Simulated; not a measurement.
**Phonons of PbS (Galena, Fm-3m) against volume**

Aim: how do the optical modes of PbS (Galena, Fm-3m) move with volume?

Calculated with an electronic-structure code; DFT LDA, scalar-relativistic, plane waves, PAW; PAW set soft_1.

The database entry behind the starting cell differs from later determinations by our own check (about 0.1 % short), so it need not match the best structure at ambient conditions.

## (1) The starting structure

The structure is cubic, space group Fm-3m (No. 225). Conventional cell: a = 5.931 Å, b = 5.931 Å, c = 5.931 Å, α = 90.00°, β = 90.00°, γ = 90.00°. Nearest to S lie 6 Pb at 2.97 Å. Nearest to Pb lie 6 S at 2.97 Å. Farther neighbours and most contacts between anions are not listed.

## (2) Relaxation

The cell and atoms are relaxed, since residual forces and stress would shift the frequencies.

input.yaml reads:

```yaml
crystal:
  lattice:
    - [0.0, 2.96575, 2.96575]
    - [2.96575, 0.0, 2.96575]
    - [2.96575, 2.96575, 0.0]
  atoms:
    - { symbol: S, position: [0.5, 0.5, 0.5] }
    - { symbol: Pb, position: [0.0, 0.0, 0.0] }
kpoints:
  mp_grid: { grid: [10, 10, 10] }
hamiltonian:
  xc: lda
  pseudopotentials: { kind: paw, paw: { folder: soft_1 }, xc_functional: pbe }
scf:
  occupations: { method: gaussian, width: 0.01 }
output:
  forces: true
  stress: true
  eigenvalues: true
relax:
  adjacent_minimum: "off"
  f_tol: 0.005
  max_steps: 80
  cell: { stress_tol: 0.05 }
```

Command:

```bash
dft run input.yaml --threads 4 --pin off --max-ram 10240MiB --backend cpu --events-out ev --progress --plain --runs-dir out
```

Numbers of over 12 decimals in the logs are rounded to 6 here.

Log:

```text
Engine: dft, x86_64-unknown-linux-gnu
Pseudopotentials: kind: paw
Pseudopotential: S, paw, valence charge 6, recommended cutoff 420 eV (normal), soft_1/S.paw
Pseudopotential: Pb, paw, valence charge 14, recommended cutoff 420 eV (normal), soft_1/Pb.paw
Functional definition: SPW92
  exchange = slater_x
  correlation = pw_c
Crystal: 2 atoms, lattice volume = 52.172 Å³
Basis set: ecut = 420 eV, 965 PW (Γ)
Bands: 14, of which v1, the nominal top of the filled ones, is band 10 counted from 1 (9 counted from 0)
Symmetry: 48 space group operations
Space group: Fm-3m (ITA 225), of the structure as read, at distance tolerance 3.7e-5 Å
k-points: 47 of 1000
Non-local potential: S, projectors of the file, l = 0: 2, l = 1: 2, l = 2: 1
Non-local potential: Pb, projectors of the file, l = 0: 2, l = 1: 2, l = 2: 2, l = 3: 1
PAW form: soft (Blöchl's): semilocal exchange-correlation on the pseudo side does not see the compensation charge
PAW frozen core: S, regenerated for the run's functional, and the local potential with it (the file was generated under x = pbe(κ = 0.804, μ = 0.219515), c = pbe(β = 0.066725))
PAW frozen core: Pb, regenerated for the run's functional, and the local potential with it (the file was generated under x = pbe(κ = 0.804, μ = 0.219515), c = pbe(β = 0.066725))
PAW one-centre angular grid: S, 110 points (default); XC on 64 Gauss nodes
PAW one-centre angular grid: Pb, 590 points (default); XC on 64 Gauss nodes
Initial density: superposition of atomic densities (chi_scale 0.1, normalization cell, long waves kept (reshape's long-wave potential 0.00 eV rms))
Initial wavefunctions: pseudopotential atomic-orbital guess
Functional: x = slater, c = lda
SCF iter   1: F=—  HF=-12474.975595 eV  |F-HF|=—  |Δ(HF+E_count)|=         —  Δρ=2.79e-2  dr2=8.97e-1  ethr=3.10e-3  ⟨swp⟩=7.2  Hψ=4346  notcnv=0
preconditioner: auto → none  [insulator: Δε(μ)=0.628 eV  Ē_g=15.192 eV  σ=0.010 eV  W_gap=1.00  n_scr=14 (ndim 8)  ℏωp=23.0 eV  f_vac=0.000  D(μ)=0.00/eV (n_scr^D=0)  ε∞_Penn≈3.3]
SCF iter   2: F=—  HF=-12474.759611 eV  |F-HF|=—  |Δ(HF+E_count)|=   2.16e-1  Δρ=1.14e-2  dr2=1.31e-1  ethr=3.10e-3  ⟨swp⟩=2.2  Hψ=1220  notcnv=0
SCF iter   3: F=—  HF=-12474.724365 eV  |F-HF|=—  |Δ(HF+E_count)|=   3.52e-2  Δρ=1.66e-3  dr2=1.09e-3  ethr=6.57e-4  ⟨swp⟩=2.7  Hψ=1004  notcnv=0
SCF iter   4: F=—  HF=-12474.724241 eV  |F-HF|=—  |Δ(HF+E_count)|=   1.24e-4  Δρ=4.28e-4  dr2=5.24e-5  ethr=5.46e-6  ⟨swp⟩=2.6  Hψ=1703  notcnv=0
SCF iter   5: F=—  HF=-12474.724226 eV  |F-HF|=—  |Δ(HF+E_count)|=   1.49e-5  Δρ=1.01e-4  dr2=1.64e-6  ethr=2.62e-7  ⟨swp⟩=2.1  Hψ=1057  notcnv=0
SCF iter   6: F=-12474.724226 eV  HF=-12474.724226 eV  |F-HF|=4.01e-8  |Δ(HF+E_count)|=   3.07e-7  Δρ=6.73e-6  dr2=3.89e-8  ethr=5.00e-10  ⟨swp⟩=7.9  Hψ=3586  notcnv=0
SCF 1 converged in 6 iterations: F = -12474.724226 eV  dr2 = 3.89e-8
  greatest PAW one-centre occupation: 0.982 electrons in one spin orbital (limit 2), on the Pb atom at site 1 (counted from 0), in its partial waves of l = 2
relax step   1: F+E_penalty+E_count = -12474.72422607 eV  Δ(F+E_penalty+E_count) = +0.000e0 eV  max|allowed force component| = 3.780e-30 eV/Å  Δτ_max = 0.0000 Å  P = -2.577 GPa  Ω = 52.172 Å³  (6 SCF iters, dr2 threshold 1.00e-7 eV, accepted)
Crystal: 2 atoms, lattice volume = 48.569 Å³
Basis set: ecut = 420 eV, 941 PW (Γ)
Initial density: handed on by an earlier stage of this run
Initial wavefunctions: those handed on with the density
iter 1 solved again at ethr=9.21e-6 eV; its pass at ethr=3.10e-3 eV (dr2=1.84e-3 eV) is discarded
SCF iter   1: F=—  HF=-12474.735927 eV  |F-HF|=—  |Δ(HF+E_count)|=         —  Δρ=1.68e-3  dr2=1.62e-3  ethr=9.21e-6  ⟨swp⟩=3.1  Hψ=5882  notcnv=0
preconditioner: auto → none  [insulator: Δε(μ)=0.029 eV  Ē_g=15.556 eV  σ=0.010 eV  W_gap=0.96  n_scr=14 (ndim 8)  ℏωp=23.8 eV  f_vac=0.000  D(μ)=0.10/eV (n_scr^D=0)  ε∞_Penn≈3.3]
SCF iter   2: F=—  HF=-12474.735618 eV  |F-HF|=—  |Δ(HF+E_count)|=   3.09e-4  Δρ=7.56e-4  dr2=2.88e-4  ethr=8.09e-6  ⟨swp⟩=1.3  Hψ=687  notcnv=0
SCF iter   3: F=—  HF=-12474.735588 eV  |F-HF|=—  |Δ(HF+E_count)|=   3.05e-5  Δρ=1.20e-4  dr2=4.38e-6  ethr=1.44e-6  ⟨swp⟩=2.4  Hψ=867  notcnv=0
SCF iter   4: F=—  HF=-12474.735591 eV  |F-HF|=—  |Δ(HF+E_count)|=   3.35e-6  Δρ=2.47e-5  dr2=1.74e-7  ethr=2.19e-8  ⟨swp⟩=2.0  Hψ=1114  notcnv=0
iter 5 did not close the SCF: its close was put off for the readings that it lacked (scf_convergence_deferred on its scf_iter line)
SCF iter   5: F=-12474.735591 eV  HF=-12474.735591 eV  |F-HF|=8.80e-10  |Δ(HF+E_count)|=   4.37e-8  Δρ=6.44e-6  dr2=7.56e-9  ethr=8.71e-10  ⟨swp⟩=2.0  Hψ=1118  notcnv=0
SCF iter   6: F=-12474.735591 eV  HF=-12474.735591 eV  |F-HF|=1.18e-10  |Δ(HF+E_count)|=  1.09e-10  Δρ=8.53e-7  dr2=2.12e-10  ethr=3.78e-11  ⟨swp⟩=2.0  Hψ=2046  notcnv=0
SCF 2 converged in 6 iterations: F = -12474.735591 eV  dr2 = 2.12e-10
relax step   2: F+E_penalty+E_count = -12474.73559121 eV  Δ(F+E_penalty+E_count) = -1.137e-2 eV  max|allowed force component| = 1.052e-30 eV/Å  Δτ_max = 0.0000 Å  P = +1.836 GPa  Ω = 48.569 Å³  energy of the carried Pulay correction = +7.280e-4 eV  (6 SCF iters, dr2 threshold 2.00e-7 eV, accepted)
Crystal: 2 atoms, lattice volume = 50.006 Å³
iter 1 solved again at ethr=1.64e-6 eV; its pass at ethr=3.10e-3 eV (dr2=3.27e-4 eV) is discarded
SCF iter   1: F=—  HF=-12474.743195 eV  |F-HF|=—  |Δ(HF+E_count)|=         —  Δρ=6.57e-4  dr2=2.36e-4  ethr=1.64e-6  ⟨swp⟩=3.1  Hψ=5608  notcnv=0
preconditioner: auto → none  [insulator: Δε(μ)=0.073 eV  Ē_g=15.441 eV  σ=0.010 eV  W_gap=1.00  n_scr=14 (ndim 8)  ℏωp=23.5 eV  f_vac=0.000  D(μ)=0.00/eV (n_scr^D=0)  ε∞_Penn≈3.3]
SCF iter   2: F=—  HF=-12474.743169 eV  |F-HF|=—  |Δ(HF+E_count)|=   2.69e-5  Δρ=3.12e-4  dr2=4.83e-5  ethr=1.18e-6  ⟨swp⟩=1.0  Hψ=658  notcnv=0
SCF iter   3: F=—  HF=-12474.743166 eV  |F-HF|=—  |Δ(HF+E_count)|=   2.87e-6  Δρ=4.22e-5  dr2=3.83e-7  ethr=2.41e-7  ⟨swp⟩=2.6  Hψ=849  notcnv=0
iter 4 did not close the SCF: its close was put off for the readings that it lacked (scf_convergence_deferred on its scf_iter line)
SCF iter   4: F=-12474.743166 eV  HF=-12474.743166 eV  |F-HF|=2.46e-8  |Δ(HF+E_count)|=   1.22e-7  Δρ=6.60e-6  dr2=2.10e-8  ethr=1.91e-9  ⟨swp⟩=2.1  Hψ=1106  notcnv=0
iter 5 did not close the SCF: its close was put off for the readings that it lacked (scf_convergence_deferred on its scf_iter line)
SCF iter   5: F=-12474.743166 eV  HF=-12474.743166 eV  |F-HF|=7.95e-10  |Δ(HF+E_count)|=   1.16e-8  Δρ=2.22e-6  dr2=1.34e-9  ethr=1.05e-10  ⟨swp⟩=2.0  Hψ=1128  notcnv=0
SCF iter   6: F=-12474.743166 eV  HF=-12474.743166 eV  |F-HF|=2.00e-11  |Δ(HF+E_count)|=  3.80e-10  Δρ=3.42e-7  dr2=3.49e-11  ethr=6.72e-12  ⟨swp⟩=2.0  Hψ=2019  notcnv=0
SCF 3 converged in 6 iterations: F = -12474.743166 eV  dr2 = 3.49e-11
relax step   3: F+E_penalty+E_count = -12474.74316587 eV  Δ(F+E_penalty+E_count) = -7.575e-3 eV  max|allowed force component| = 2.695e-30 eV/Å  Δτ_max = 0.0000 Å  P = -0.065 GPa  Ω = 50.006 Å³  energy of the carried Pulay correction = +4.315e-4 eV  (6 SCF iters, dr2 threshold 2.00e-7 eV, accepted)
[...]
relax step   4: F+E_penalty+E_count = -12474.74318646 eV  Δ(F+E_penalty+E_count) = -2.059e-5 eV  max|allowed force component| = 1.874e-29 eV/Å  Δτ_max = 0.0000 Å  P = +0.001 GPa  Ω = 49.955 Å³  energy of the carried Pulay correction = +4.418e-4 eV  (6 SCF iters, dr2 threshold 1.07e-8 eV, accepted)
Initial wavefunctions: pseudopotential atomic-orbital guess (no wavefunctions were taken with the density)
iter 1 solved again at ethr=3.15e-7 eV; its pass at ethr=3.10e-3 eV (dr2=6.30e-5 eV) is discarded
SCF iter   1: F=—  HF=-12474.742770 eV  |F-HF|=—  |Δ(HF+E_count)|=         —  Δρ=6.70e-5  dr2=3.45e-7  ethr=3.15e-7  ⟨swp⟩=4.2  Hψ=6619  notcnv=0
preconditioner: auto → none  [insulator: Δε(μ)=0.072 eV  Ē_g=15.448 eV  σ=0.010 eV  W_gap=1.00  n_scr=14 (ndim 8)  ℏωp=23.5 eV  f_vac=0.000  D(μ)=0.00/eV (n_scr^D=0)  ε∞_Penn≈3.3]
SCF iter   2: F=—  HF=-12474.742767 eV  |F-HF|=—  |Δ(HF+E_count)|=   3.58e-6  Δρ=3.15e-5  dr2=6.42e-8  ethr=1.72e-9  ⟨swp⟩=2.2  Hψ=1091  notcnv=0
SCF iter   3: F=—  HF=-12474.742767 eV  |F-HF|=—  |Δ(HF+E_count)|=   3.48e-8  Δρ=5.79e-6  dr2=2.28e-9  ethr=3.21e-10  ⟨swp⟩=1.2  Hψ=675  notcnv=0
SCF iter   4: F=—  HF=-12474.742767 eV  |F-HF|=—  |Δ(HF+E_count)|=   1.22e-9  Δρ=3.54e-7  dr2=3.30e-11  ethr=1.14e-11  ⟨swp⟩=2.7  Hψ=1174  notcnv=0
iter 5 did not close the SCF: its close was put off for the readings that it lacked (scf_convergence_deferred on its scf_iter line)
SCF iter   5: F=-12474.742767 eV  HF=-12474.742767 eV  |F-HF|=0.00e0  |Δ(HF+E_count)|=  1.09e-11  Δρ=5.06e-8  dr2=1.43e-12  ethr=1.00e-12  ⟨swp⟩=1.1  Hψ=667  notcnv=0
SCF iter   6: F=-12474.742767 eV  HF=-12474.742767 eV  |F-HF|=1.82e-12  |Δ(HF+E_count)|=  1.82e-12  Δρ=1.78e-8  dr2=2.03e-13  ethr=1.00e-12  ⟨swp⟩=5.0  Hψ=2770  notcnv=0
SCF 5 converged in 6 iterations: F = -12474.742767 eV  dr2 = 2.03e-13
relax step   5: F+E_penalty+E_count = -12474.74276666 eV  Δ(F+E_penalty+E_count) = +4.198e-4 eV  max|allowed force component| = 1.295e-29 eV/Å  Δτ_max = 0.0000 Å  P = -0.003 GPa  Ω = 49.955 Å³  stress off target by 3.25e-3 GPa  SCF on the basis re-selected at this cell (its energy is not comparable with the rows above)  (6 SCF iters)
basis re-selected at this cell: Δ(F+E_penalty+E_count) = +4.198e-4 eV, ΔP = -0.004 GPa vs the last step (what re-selecting the basis moved, of the pressure what is left beyond the Pulay correction that the steps carried, after the strain that the cell walked since its last selection, with what the two solves' SCF thresholds leave and, on support functions, any second-order correction that the steps lacked; it is no m [...]
SCF converged after 6 iterations
Free energy (F): -12474.742767 eV
Harris-Foulkes:  -12474.742767 eV  (|F-HF|=1.82e-12)
Internal energy: -12474.742767 eV  (E = F + TS)
E sigma→0 (E₀):  -12474.742767 eV
Fermi energy:    9.020118 eV
--- Per-component energies (eV) ---
  E_band       = -47.221077
  E_kinetic    = 398.735566
  E_local      = -1161.229287  (includes V_loc(G=0)·N_el)
  E_nonlocal   = 344.925863
  E_hartree    = 435.649793
  E_xc         = -293.763585
  E_vxc        = -223.145771  (∫ρ·V_xc dr)
  E_paw        = -10663.723827  (= ΣΔE_a)
  E_vpaw       = -277.807040  (= ΣTr[D̂ρ^β])
  E_aug_tail   = -0.000007  (compensation charges beyond the density's cutoff)
  E_ewald      = -1535.412857
  E_core_change = 0.075574  (= ΣΔE_core)
  E_smearing   = -0.000000  (= −TS)
  E_closure    = -0.000000  (closes the sum)
  Σ components = -12474.742767   (vs F -12474.742767, Δ=0.00e0)
--- Forces (eV/Å), atoms counted from 1 ---
  atom   1  S     -0.00000000     0.00000000    -0.00000000
  atom   2  Pb     0.00000000    -0.00000000    -0.00000000
  max |Σ_I F_I| component: 1.92e-29 eV/Å
--- Stress (GPa, compression-positive) ---
       -0.003249       0.000000      -0.000000
       -0.000000      -0.003249      -0.000000
       -0.000000      -0.000000      -0.003249
  P = ⅓ Tr σ = -0.0032 GPa (-0.032 kbar)
--- Band table (eV; the first three rows and the last of 47) ---
  k-point 0: bands = [... 6 lower, 2.8976, 6.5877, 6.5877, 6.5877, 14.1542, 14.1542, 14.1542, 15.4778]
  k-point 1: bands = [... 6 lower, 2.5500, 6.6178, 6.6178, 6.8512, 13.1976, 13.5552, 13.5552, 15.4597]
  k-point 2: bands = [... 6 lower, 1.7491, 6.7057, 6.7057, 7.4063, 11.7931, 12.5181, 12.5181, 15.4660]
  k-point 46: bands = [... 6 lower, 0.7649, 3.8822, 4.4495, 7.4867, 11.4212, 13.2152, 13.8316, 16.2788]
--- Relaxed structure (4 steps of the walk, 4 accepted, 1 SCFs on fresh bases) ---
  F+E_penalty+E_count = -12474.74276666 eV   max|allowed force component| = 1.295e-29 eV/Å   (the final SCF, on the basis selected at the relaxed cell)
  cell:  # Å, volume = 49.9553 Å³
    - [0, 2.923147, 2.923147]
    - [2.923147, 0, 2.923147]
    - [2.923147, 2.923147, 0]
  atoms:
    - { symbol: S, position: [0.500000, 0.500000, 0.500000] }
    - { symbol: Pb, position: [0, 0, 0] }
```

The job ended after 2.4 s (4 threads of INTEL XEON PLATINUM 8581C at 2.10GHz (Emerald Rapids), shared host; peak memory 0.4 GiB).

The steps of the relaxation:

```csv
step,energy less that of the first step (eV),largest force component (eV/Å),pressure (GPa),volume (Å³)
1,0.0000,0.0000,-2.58,52.17
2,-0.0114,0.0000,1.84,48.57
3,-0.0189,0.0000,-0.07,50.01
4,-0.0190,0.0000,0.00,49.96
5*,-0.0185,0.0000,0.00,49.96
```

Relaxation steps marked * repeat the geometry before them on a plane-wave basis chosen anew for their cell, so energy and pressure can jump there.

Forces are held to the 48 operations that the run works with; a distortion that breaks them can't arise in this run.

```csv
"conventional cell, symmetrised",before,after,change
a (Å),5.931,5.846,-1.4 %
b (Å),5.931,5.846,-1.4 %
c (Å),5.931,5.846,-1.4 %
volume (Å³/atom),26.09,24.98,-4.2 %
```

Final coordinates:

```cif
data_structure
_symmetry_space_group_name_H-M 'P 1'
_symmetry_Int_Tables_number 1
_cell_length_a 4.1340
_cell_length_b 4.1340
_cell_length_c 4.1340
_cell_angle_alpha 60.000
_cell_angle_beta 60.000
_cell_angle_gamma 60.000
_cell_volume 49.96
loop_
_atom_site_label
_atom_site_type_symbol
_atom_site_fract_x
_atom_site_fract_y
_atom_site_fract_z
_atom_site_occupancy
S1 S 0.50000 0.50000 0.50000 1
Pb2 Pb 0.00000 0.00000 0.00000 1
```

Numbers from this step:

```
pressure          : -0.003249 GPa
volume per atom   : 24.98 Å³
gap on the k-mesh : 0.07230 eV
```

In this step the volume went from 26.09 to 24.98 Å³/atom.

## (3) Tight relaxation

Phonons need small forces and stress, so the relaxation is finished with tight tolerances on 12×12×12 k points.

input.yaml, the sections that differ from step 2:

```yaml
crystal:
  lattice:
    - [0.0, 2.9231465217, 2.9231465217]
    - [2.9231465217, 0.0, 2.9231465217]
    - [2.9231465217, 2.9231465217, 0.0]
  atoms:
    - { symbol: S, position: [0.5, 0.5, 0.5] }
    - { symbol: Pb, position: [0.0, 0.0, 0.0] }
kpoints:
  mp_grid: { grid: [12, 12, 12] }
relax:
  adjacent_minimum: "off"
  f_tol: 0.001
  max_steps: 60
  cell: { stress_tol: 0.01 }
# hamiltonian, scf, output: as in step 2
```

Log:

```text
[...]
Crystal: 2 atoms, lattice volume = 49.955 Å³
Basis set: ecut = 420 eV, 941 PW (Γ)
Bands: 14, of which v1, the nominal top of the filled ones, is band 10 counted from 1 (9 counted from 0)
Symmetry: 48 space group operations
[...]
k-points: 72 of 1728
[...]
k-point 71: bands = [... 6 lower, 0.7003, 4.1554, 4.1554, 7.8581, 10.9790, 13.5209, 13.5209, 17.0726]
--- Relaxed structure (1 steps of the walk, 1 accepted, 1 SCFs on fresh bases) ---
[...]
cell:  # Å, volume = 49.9553 Å³
    - [0.0, 2.9231465217, 2.9231465217]
    - [2.9231465217, 0.0, 2.9231465217]
    - [2.9231465217, 2.9231465217, 0.0]
  atoms:
    - { symbol: S, position: [0.5, 0.5, 0.5] }
    - { symbol: Pb, position: [0.0, 0.0, 0.0] }
[key lines of the parts left out:]
SCF converged after 9 iterations
Free energy (F): -12474.742618 eV
Fermi energy:    9.020206 eV
P = ⅓ Tr σ = -0.0018 GPa (-0.018 kbar)
```

Wall time 1.5 s (4 threads); peak memory 0.43 GiB; 5 s of CPU time.

Little changed from the start: no atom moved by 0.005 Å and no cell edge by 0.1 %.

Numbers from this step:

- pressure: -0.001839 GPa
- gap on the k-mesh: 0.07218 eV

The forces vanish by symmetry and the pressure is -0.002 GPa, within the tolerances set. The cell now holds 24.98 Å³/atom.

## (4) Zone-centre response at rest

The force constants come from the linear response of the density to a displacement.

The modes at rest are the reference of the series.

input.yaml, as its differences from that of step 3:

```diff
@@ -16,9 +16,4 @@
 output:
-  forces: true
-  stress: true
   eigenvalues: true
-relax:
-  adjacent_minimum: "off"
-  f_tol: 0.001
-  max_steps: 60
-  cell: { stress_tol: 0.01 }
+phonons:
+  method: dfpt
```

Log:

```text
[...]
Crystal: 2 atoms, lattice volume = 49.955 Å³
Basis set: ecut = 420 eV, 941 PW (Γ), exchange–correlation on 60×60×60 points (8 copies of the dense FFT grid, shifted against one another)
Bands: 14, of which v1, the nominal top of the filled ones, is band 10 counted from 1 (9 counted from 0)
Symmetry: 48 space group operations
k-points: 163 of 1728 (irreducible under 8 space group operations, time reversal used)
[...]
SCF iter   1: F=—  HF=-12474.979133 eV  |F-HF|=—  |Δ(HF+E_count)|=         —  Δρ=2.79e-2  dr2=8.29e-1  ethr=3.10e-3  ⟨swp⟩=7.3  Hψ=15214  notcnv=0
[...]
SCF iter   8: F=-12474.742619 eV  HF=-12474.742619 eV  |F-HF|=9.09e-12  |Δ(HF+E_count)|=  6.00e-11  Δρ=1.02e-7  dr2=5.78e-12  ethr=1.00e-12  ⟨swp⟩=7.6  Hψ=12152  notcnv=0
SCF 1 converged in 8 iterations: F = -12474.742619 eV  dr2 = 5.78e-12
[...]
DFPT response loops at Γ: preconditioner auto → none (the input reference at scf.mixing.eps_inf says where Resta's filter doesn't serve); β = 0.50; Broyden in place of MSR1
SCF converged after 8 iterations
Free energy (F): -12474.742619 eV
[...]
Internal energy: -12474.742619 eV  (E = F + TS)
E sigma→0 (E₀):  -12474.742619 eV
Fermi energy:    9.020207 eV
[...]
--- Band table (eV; the first three rows and the last of 163) ---
  k-point 0: bands = [... 6 lower, 2.8976, 6.5880, 6.5880, 6.5880, 14.1541, 14.1541, 14.1541, 15.4778]
  k-point 1: bands = [... 6 lower, 2.6502, 6.6089, 6.6089, 6.7769, 13.4290, 13.7115, 13.7115, 15.4758]
  k-point 2: bands = [... 6 lower, 2.0431, 6.6706, 6.6706, 7.2108, 12.2474, 12.8665, 12.8665, 15.4276]
  k-point 162: bands = [... 6 lower, 0.7003, 4.1554, 4.1554, 7.8581, 10.9790, 13.5209, 13.5209, 17.0726]
--- Phonons (Γ-DFPT): 2 representative perturbations + reference, on 163 of 1728 k-points (Σ response iterations 6) ---
  k mesh reduced under 8 symmetry operations, with k and −k counted as one. Each operation leaves every solved perturbation unchanged. A smaller set is not used because it would not reduce the number of displacements times k-points to solve
  ASR residual: 1.595e-4 → 0.000e0 eV/Å²; symmetrization residual: 7.467e-6 eV/Å²
  ASR residual per site (eV/Å²): 2.60e-5 1.59e-4
  Γ frequencies (cm⁻¹): 0.00 0.00 0.00 62.00 62.00 62.00
  non-analytic LO–TO correction: not included (Born effective charges unavailable; polar crystals: no LO–TO splitting at Γ)
```

It took 5.7 s on 4 threads; peak memory 0.65 GiB.

This step gave:

- sum-rule residual before enforcement: 1.59e-4 eV/Å²
- point group: m-3m
- highest optical mode at the zone centre (no LO-TO term): 62 cm⁻¹
- lowest optical zone-centre mode: 62 cm⁻¹

Without the LO-TO term. Patterns of degenerate modes are one choice out of their space. The modes at Γ (shares of kinetic energy by element, %):

```csv
mode,frequency (cm⁻¹),symmetry,S %,Pb %
1,0.0,acoustic,13,87
2,0.0,acoustic,13,87
3,0.0,acoustic,13,87
4,62.0,T1u,87,13
5,62.0,T1u,87,13
6,62.0,T1u,87,13
```

Displacements in mode 6 (62.0 cm⁻¹), the largest set to 1:
```
S1   0.00  0.00  1.00
Pb2  0.00  0.00 -0.15
```

Before it was imposed, the acoustic sum rule was missed by 1.6e-4 eV/Å². Small misses are needed for a sound result but don't prove that mesh and cutoff are converged. The lowest optical mode is real, 62.0 cm⁻¹.

(Continued in part 2 of 2.)

[Logs are printed without paths, hosts, clocks, repeated set-up lines and the standing remarks that a program may print on its own settings, such as how far it seeks lower states.]

[Hosts, paths, dates, database ids (printed as entryN), source tags and the programs' standing remarks are cut or masked in the printed files.]
